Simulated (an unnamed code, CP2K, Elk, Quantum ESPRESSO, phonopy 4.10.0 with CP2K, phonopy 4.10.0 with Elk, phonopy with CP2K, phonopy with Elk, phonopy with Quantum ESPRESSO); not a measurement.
# AlIn (Fm-3m): zone-centre modes from displaced atoms, part 2 of 2

Aim: the zone-centre modes of AlIn (Fm-3m) from the forces on displaced atoms, in more than one program.

Quantum ESPRESSO 7.5; DFT LDA, scalar-relativistic, plane waves, PseudoDojo norm-conserving pseudopotentials (first level; the others are named where they enter).

So far, highest optical zone-centre mode (no LO-TO term) (cm⁻¹): step 5 (from forces to phonons, Quantum ESPRESSO LDA (own cell)) 211.

The structure was built from a prototype and need not be the compound's stable phase.

## (8) From forces to phonons, CP2K LDA DZVP-MOLOPT-SR-GTH (own cell)

Level of this step: DFT LDA, Gaussian and plane waves, DZVP-MOLOPT-SR-GTH basis, GTH pseudopotentials (phonopy 4.10.0 with CP2K).

Contents of phonons.py:

```python
import numpy as np
import phonopy

ph = phonopy.load('phonopy_disp.yaml', produce_fc=False, is_nac=False)
f = np.load('forces.npy')
ph.forces = f - f.mean(axis=1, keepdims=True)
ph.produce_force_constants()
ph.symmetrize_force_constants()
ph.run_qpoints([[0, 0, 0]])
print('THz', np.round(ph.qpoints.frequencies[0], 3))
ph.set_irreps([0, 0, 0], degeneracy_tolerance=0.05)
ph.show_irreps()
```

Started as:

```
$ python phonons.py
```

Output:

```text
THz [-0.     0.     0.     6.314  6.314  6.314]

-------------------------------
  Irreducible representations
-------------------------------
q-point: [0. 0. 0.]
Point group: m-3m
Point group at q-point: m-3m

Original rotation matrices:

     1         2         3         4         5         6
 --------  --------  --------  --------  --------  --------
  1  0  0  -1  0  0   1  1  1  -1 -1 -1   0  1  0   0 -1  0
  0  1  0   0 -1  0   0  0 -1   0  0  1   1  0  0  -1  0  0
  0  0  1   0  0 -1  -1  0  0   1  0  0  -1 -1 -1   1  1  1

     7         8         9        10        11        12
 --------  --------  --------  --------  --------  --------
  0  0 -1   0  0  1  -1 -1 -1   1  1  1   0 -1  0   0  1  0
  1  1  1  -1 -1 -1   0  0  1   0  0 -1  -1  0  0   1  0  0
  0 -1  0   0  1  0   0  1  0   0 -1  0   0  0 -1   0  0  1

    13        14        15        16        17        18
 --------  --------  --------  --------  --------  --------
  0  0  1   0  0 -1  -1  0  0   1  0  0   0  0  1   0  0 -1
 -1 -1 -1   1  1  1   0 -1  0   0  1  0   1  0  0  -1  0  0
  1  0  0  -1  0  0   1  1  1  -1 -1 -1   0  1  0   0 -1  0

    19        20        21        22        23        24
 --------  --------  --------  --------  --------  --------
 -1  0  0   1  0  0  -1 -1 -1   1  1  1   0 -1  0   0  1  0
  1  1  1  -1 -1 -1   0  1  0   0 -1  0   0  0 -1   0  0  1
  0  0 -1   0  0  1   1  0  0  -1  0  0   1  1  1  -1 -1 -1

    25        26        27        28        29        30
 --------  --------  --------  --------  --------  --------
  0  1  0   0 -1  0   0  0 -1   0  0  1   1  0  0  -1  0  0
 -1 -1 -1   1  1  1   0 -1  0   0  1  0   0  0  1   0  0 -1
  0  0  1   0  0 -1  -1  0  0   1  0  0  -1 -1 -1   1  1  1

    31        32        33        34        35        36
 --------  --------  --------  --------  --------  --------
  1  1  1  -1 -1 -1   0  1  0   0 -1  0   0  0 -1   0  0  1
[...]
37        38        39        40        41        42
 --------  --------  --------  --------  --------  --------
[...]
43        44        45        46        47        48
 --------  --------  --------  --------  --------  --------
[...]
Transformation matrix:

 0.000  0.500  0.500
 0.500  0.000  0.500
 0.500  0.500 -0.000

Rotation matrices after transformation matrix:

     E         i        C4        S4       C4^2       sgh
 --------  --------  --------  --------  --------  --------
[...]
C4        S4       C4^2       sgh       C2        sgd
 --------  --------  --------  --------  --------  --------
[...]
C4^2       sgh       C2        sgd       C3        S6
 --------  --------  --------  --------  --------  --------
[...]
C2        sgd       C3        S6        C4        S4
 --------  --------  --------  --------  --------  --------
[...]
C3        S6        C2        sgd       C3        S6
 --------  --------  --------  --------  --------  --------
[...]
C4        S4        C3        S6        C4        S4
 --------  --------  --------  --------  --------  --------
[...]
0  1  0   0 -1  0   0  0  1   0  0 -1   0  0  1   0  0 -1
  1  0  0  -1  0  0   1  0  0  -1  0  0   0 -1  0   0  1  0

    C3        S6        C2        sgd       C3        S6
 --------  --------  --------  --------  --------  --------
  0 -1  0   0  1  0  -1  0  0   1  0  0   0 -1  0   0  1  0
  0  0  1   0  0 -1   0  0  1   0  0 -1   0  0 -1   0  0  1
 -1  0  0   1  0  0   0  1  0   0 -1  0   1  0  0  -1  0  0

    C2        sgd       C3        S6        C4        S4
 --------  --------  --------  --------  --------  --------
 -1  0  0   1  0  0   0  1  0   0 -1  0   1  0  0  -1  0  0
  0  0 -1   0  0  1   0  0 -1   0  0  1   0  0 -1   0  0  1
  0 -1  0   0  1  0  -1  0  0   1  0  0   0  1  0   0 -1  0

Character table:

  1 (  -0.000): T1u
    ( 3,   0.0) ( 3, 180.0) ( 1,   0.0) ( 1, 180.0) ( 1, 180.0) ( 1,   0.0)
    ( 1,   0.0) ( 1, 180.0) ( 1, 180.0) ( 1,   0.0) ( 1, 180.0) ( 1,   0.0)
    ( 1, 180.0) ( 1,   0.0) ( 1, 180.0) ( 1,   0.0) ( 0,   0.0) ( 0,   0.0)
    ( 1, 180.0) ( 1,   0.0) ( 0,   0.0) ( 0,   0.0) ( 1,   0.0) ( 1, 180.0)
    ( 0,   0.0) ( 0,   0.0) ( 1, 180.0) ( 1,   0.0) ( 0,   0.0) ( 0,   0.0)
    ( 1,   0.0) ( 1, 180.0) ( 0,   0.0) ( 0,   0.0) ( 1,   0.0) ( 1, 180.0)
    ( 0,   0.0) ( 0,   0.0) ( 1, 180.0) ( 1,   0.0) ( 0,   0.0) ( 0,   0.0)
    ( 1, 180.0) ( 1,   0.0) ( 0,   0.0) ( 0,   0.0) ( 1,   0.0) ( 1, 180.0)

  4 (   6.314): T1u
    ( 3,   0.0) ( 3, 180.0) ( 1,   0.0) ( 1, 180.0) ( 1, 180.0) ( 1,   0.0)
    ( 1,   0.0) ( 1, 180.0) ( 1, 180.0) ( 1,   0.0) ( 1, 180.0) ( 1,   0.0)
    ( 1, 180.0) ( 1,   0.0) ( 1, 180.0) ( 1,   0.0) ( 0,   0.0) ( 0,   0.0)
    ( 1, 180.0) ( 1,   0.0) ( 0,   0.0) ( 0,   0.0) ( 1,   0.0) ( 1, 180.0)
    ( 0,   0.0) ( 0,   0.0) ( 1, 180.0) ( 1,   0.0) ( 0,   0.0) ( 0,   0.0)
    ( 1,   0.0) ( 1, 180.0) ( 0,   0.0) ( 0,   0.0) ( 1,   0.0) ( 1, 180.0)
    ( 0,   0.0) ( 0,   0.0) ( 1, 180.0) ( 1,   0.0) ( 0,   0.0) ( 0,   0.0)
    ( 1, 180.0) ( 1,   0.0) ( 0,   0.0) ( 0,   0.0) ( 1,   0.0) ( 1, 180.0)
```

Worked out from the results:

```yaml
highest_optical_zone_centre_mode_no_lo_to_term: 210.6 cm⁻¹
lowest_optical_zone_centre_mode: 210.6 cm⁻¹
```

No LO-TO term; unit eigenvectors of the mass-weighted matrix. The modes at Γ (shares of kinetic energy by element, %):

| mode | frequency (cm⁻¹) | symmetry | Al % | In % |
| --- | --- | --- | --- | --- |
| 1 | 0.0 | T1u | 19 | 81 |
| 2 | 0.0 | T1u | 19 | 81 |
| 3 | 0.0 | T1u | 19 | 81 |
| 4 | 210.6 | T1u | 81 | 19 |
| 5 | 210.6 | T1u | 81 | 19 |
| 6 | 210.6 | T1u | 81 | 19 |

The highest optical mode goes from 211.0 cm⁻¹ in the first level to 210.6 cm⁻¹, in a cell 0.8 % larger.

## (9) The two compared: Quantum ESPRESSO LDA PseudoDojo 62 (own cell) and CP2K LDA DZVP-MOLOPT-SR-GTH 800 (own cell)

Modes are matched by rank at each shared wavevector, so modes of unlike symmetry can be paired where their order differs.

Numbers from this step:

```
root-mean-square difference : 0.39 cm⁻¹
largest difference          : 0.39 cm⁻¹
```

Mode numbers are those of the first run; the acoustic modes at Γ are left out. Frequencies side by side, by row:

| q (reciprocal lattice) | mode | Quantum ESPRESSO LDA PseudoDojo 62 (own cell) (cm⁻¹) | CP2K LDA DZVP-MOLOPT-SR-GTH 800 (own cell) (cm⁻¹) |
| --- | --- | --- | --- |
| 0 0 0 | 4 | 211 | 210.6 |
| 0 0 0 | 5 | 211 | 210.6 |
| 0 0 0 | 6 | 211 | 210.6 |

The largest difference on the solved modes is 0.39 cm⁻¹, 0.18 % of the first level's highest frequency.

## (10) Forces on displaced atoms, Elk LDA

An all-electron basis needs no pseudopotential; its forces carry a basis error. Each shift is made both ways, which removes forces left at rest.

This step: DFT LDA, all-electron LAPW, scalar-relativistic valence (Elk 11.2.3 (patched)).

Contents of forces.py:

```python
import os
import numpy as np
from ase.io import read, write
from ase.calculators.elk import ELK, ElkProfile
from glob import glob

def calculator(label):
    return ELK(profile=ElkProfile(command='elk', sppath=os.path.abspath('species') + '/'), directory=label, tasks=[0], xctype=3, ngridk=np.array((14, 14, 14)),
               rgkmax=8.0, gmaxvr=14.0, lmaxo=8, lmaxapw=10, stype=3, swidth=0.00367, epspot=1e-8, epsengy=1e-6, maxscl=200, mixtype=3, nempty=6)

forces = []
for name in sorted(glob('POSCAR-*')):
    atoms = read(name, format='vasp')
    atoms.calc = calculator(name.replace('POSCAR', 'disp'))
    forces.append(atoms.get_forces())
    print(name, 'energy', round(atoms.get_potential_energy(), 6), 'eV  largest force', round(float(abs(forces[-1]).max()), 5), 'eV/A', flush=True)
np.save('forces.npy', np.array(forces))
```

Contents of POSCAR:

```
Al In
 1.0000000000000000
     0.0000000000000000    2.8198246000000009    2.8198246000000013
     2.8198246000000005    0.0000000000000000    2.8198246000000009
     2.8198246000000005    2.8198246000000005    0.0000000000000000
 Al  In 
   1   1
Direct
  0.5000000000000000  0.5000000000000001  0.4999999999999999
  0.0000000000000000 -0.0000000000000000  0.0000000000000000
```

Contents of displace.py:

```python
import phonopy
from phonopy.interface.calculator import read_crystal_structure, write_supercells_with_displacements

cell, info = read_crystal_structure('POSCAR', interface_mode='vasp')
ph = phonopy.Phonopy(cell, supercell_matrix=[1, 1, 1], primitive_matrix='P')
ph.generate_displacements(distance=0.03, is_plusminus=True)
write_supercells_with_displacements('vasp', ph.supercell, ph.supercells_with_displacements)
ph.save('phonopy_disp.yaml')
print(len(ph.supercells_with_displacements), 'displaced supercells of', len(ph.supercell), 'atoms')
```

Started as:

```
$ python displace.py
$ OMP_NUM_THREADS=2 python forces.py
```

Output:

```text
POSCAR-001 energy -166533.504921 eV  largest force 0.07888 eV/A
POSCAR-002 energy -166533.504922 eV  largest force 0.07888 eV/A
POSCAR-003 energy -166533.504922 eV  largest force 0.07888 eV/A
POSCAR-004 energy -166533.504921 eV  largest force 0.07888 eV/A
```

Worked out from the results:

```yaml
net_force_left_over_by_displaced_cell: 0, 0, 0, 0 eV/Å
```

The largest force component is 0.079 eV/Å.

## (11) From forces to phonons, Elk LDA

phonons.py is that of step 8.

Started as:

```
$ python phonons.py
```

Output:

```text
THz [-0.     0.     0.     6.449  6.449  6.449]

-------------------------------
  Irreducible representations
-------------------------------
q-point: [0. 0. 0.]
Point group: m-3m
Point group at q-point: m-3m

Original rotation matrices:

     1         2         3         4         5         6
 --------  --------  --------  --------  --------  --------
  1  0  0  -1  0  0   1  1  1  -1 -1 -1   0  1  0   0 -1  0
  0  1  0   0 -1  0   0  0 -1   0  0  1   1  0  0  -1  0  0
  0  0  1   0  0 -1  -1  0  0   1  0  0  -1 -1 -1   1  1  1

     7         8         9        10        11        12
 --------  --------  --------  --------  --------  --------
[...]
13        14        15        16        17        18
 --------  --------  --------  --------  --------  --------
[...]
37        38        39        40        41        42
[...]
43        44        45        46        47        48
[...]
Transformation matrix:

 0.000  0.500  0.500
 0.500 -0.000  0.500
 0.500  0.500  0.000

[...]
C4        S4       C4^2       sgh       C2        sgd
[...]
C4^2       sgh       C2        sgd       C3        S6
[...]
C2        sgd       C3        S6        C4        S4
[...]
C3        S6        C2        sgd       C3        S6
[...]
C4        S4        C3        S6        C4        S4
[...]
C3        S6        C2        sgd       C3        S6
 --------  --------  --------  --------  --------  --------
[...]
C2        sgd       C3        S6        C4        S4
 --------  --------  --------  --------  --------  --------
[...]
0  0 -1   0  0  1   0  0 -1   0  0  1   0  0 -1   0  0  1
  0 -1  0   0  1  0  -1  0  0   1  0  0   0  1  0   0 -1  0

Character table:

  1 (  -0.000): T1u
    ( 3,   0.0) ( 3, 180.0) ( 1,   0.0) ( 1, 180.0) ( 1, 180.0) ( 1,   0.0)
    ( 1,   0.0) ( 1, 180.0) ( 1, 180.0) ( 1,   0.0) ( 1, 180.0) ( 1,   0.0)
    ( 1, 180.0) ( 1,   0.0) ( 1, 180.0) ( 1,   0.0) ( 0,   0.0) ( 0,   0.0)
[...]
4 (   6.449): T1u
[...]
( 0,   0.0) ( 0,   0.0) ( 1, 180.0) ( 1,   0.0) ( 0,   0.0) ( 0,   0.0)
    ( 1, 180.0) ( 1,   0.0) ( 0,   0.0) ( 0,   0.0) ( 1,   0.0) ( 1, 180.0)
```

Worked out from the results:

| Property | Result |
| --- | --- |
| highest optical zone-centre mode (no LO-TO term) | 215.1 cm⁻¹ |
| lowest optical zone-centre mode | 215.1 cm⁻¹ |

No LO-TO term; unit eigenvectors of the mass-weighted matrix. The modes at Γ (shares of kinetic energy by element, %):

| mode | frequency (cm⁻¹) | symmetry | Al % | In % |
| --- | --- | --- | --- | --- |
| 1 | 0.0 | T1u | 19 | 81 |
| 2 | 0.0 | T1u | 19 | 81 |
| 3 | 0.0 | T1u | 19 | 81 |
| 4 | 215.1 | T1u | 81 | 19 |
| 5 | 215.1 | T1u | 81 | 19 |
| 6 | 215.1 | T1u | 81 | 19 |

The highest optical mode goes from 211 cm⁻¹ in the first level to 215 cm⁻¹ in the same cell.

## (12) Side by side: Quantum ESPRESSO LDA PseudoDojo 62 (own cell) and Elk LDA

Numbers from this step:

```
root-mean-square difference : 4.14 cm⁻¹
largest difference          : 4.14 cm⁻¹
```

Optical modes, paired by symmetry label. Frequencies side by side, by row:

| q (reciprocal lattice) | mode | Quantum ESPRESSO LDA PseudoDojo 62 (own cell) (cm⁻¹) | Elk LDA (cm⁻¹) |
| --- | --- | --- | --- |
| 0 0 0 | 4 | 211 | 215.1 |
| 0 0 0 | 5 | 211 | 215.1 |
| 0 0 0 | 6 | 211 | 215.1 |

The largest difference on the solved modes is 4.1 cm⁻¹, 2.0 % of the first level's highest frequency, on a mode that goes from 211 to 215 cm⁻¹.

## (13) All levels side by side

Results are set side by side.

Optical modes at the zone centre, no LO-TO term. Levels:

| level | volume (Å³/atom) | highest (cm⁻¹) | median (cm⁻¹) | lowest optical (cm⁻¹) | imaginary modes |
| --- | --- | --- | --- | --- | --- |
| Quantum ESPRESSO LDA PseudoDojo 62 (own cell) | 22.42 | 211 | 211 | 211 | 0 |
| CP2K LDA DZVP-MOLOPT-SR-GTH 800 (own cell) | 22.59 | 210.6 | 210.6 | 210.6 | 0 |
| Elk LDA | 22.42 | 215.1 | 215.1 | 215.1 | 0 |

The highest mode spans 210.6 to 215.1 cm⁻¹ over the rows.

## (14) Summary of results

```yaml
space_group_after_relaxation: Fm-3m
highest_and_lowest_optical_mode_quantum_espresso_lda_pseudodojo_62_own_cell: 211 and 211 cm⁻¹
highest_and_lowest_optical_mode_cp2k_lda_dzvp_molopt_sr_gth_800_own_cell: 211 and 211 cm⁻¹
highest_and_lowest_optical_mode_elk_lda: 215 and 215 cm⁻¹
highest_optical_zone_centre_mode_no_lo_to_term_first_level: 211.0 cm⁻¹
```

In words: With Quantum ESPRESSO LDA the optical modes of AlIn at the zone centre lie at 211 cm⁻¹, so it is stable at Γ. In the first level's cell, Elk LDA misses Quantum ESPRESSO LDA PseudoDojo 62 by 2.0 % of its highest frequency (root mean square). Each in its own relaxed cell, CP2K LDA DZVP-MOLOPT-SR-GTH 800 misses Quantum ESPRESSO LDA PseudoDojo 62 by 0.18 % of its highest frequency (root mean square). CP2K LDA DZVP-MOLOPT-SR-GTH 800 (own cell) and Elk LDA stand 2.1 % apart by the same measure. Elk is the one all-electron program here; Quantum ESPRESSO LDA PseudoDojo 62 (own cell) comes nearest to it, within 2.0 %. Where modes are paired by rank, a crossing of modes can hide larger changes than these shares show. No row of the table has an imaginary mode at the zone centre; other wavevectors were not solved. These are harmonic frequencies at zero temperature: anharmonic shifts and linewidths and thermal expansion are left out. In a metal the frequencies hang on the k mesh and the smearing, most of all near Kohn anomalies. The unnamed code's run uses PAW files made for PBE under another functional. The structure is a hypothetical one, built on a prototype. The electrons are smeared by 0.0999611 and 0.1 eV in the forces, which acts like an electron temperature; in a metal or semimetal, modes can move by several per cent with it and with the k mesh.

[Host names and launcher messages were left out of these logs when they were recorded.]

[Logs are printed without paths, hosts, clocks, repeated set-up lines and the standing remarks that a program may print on its own settings, such as how far it seeks lower states.]

[Hosts, paths, dates, database ids (printed as entryN), source tags and the programs' standing remarks are cut or masked in the printed files.]
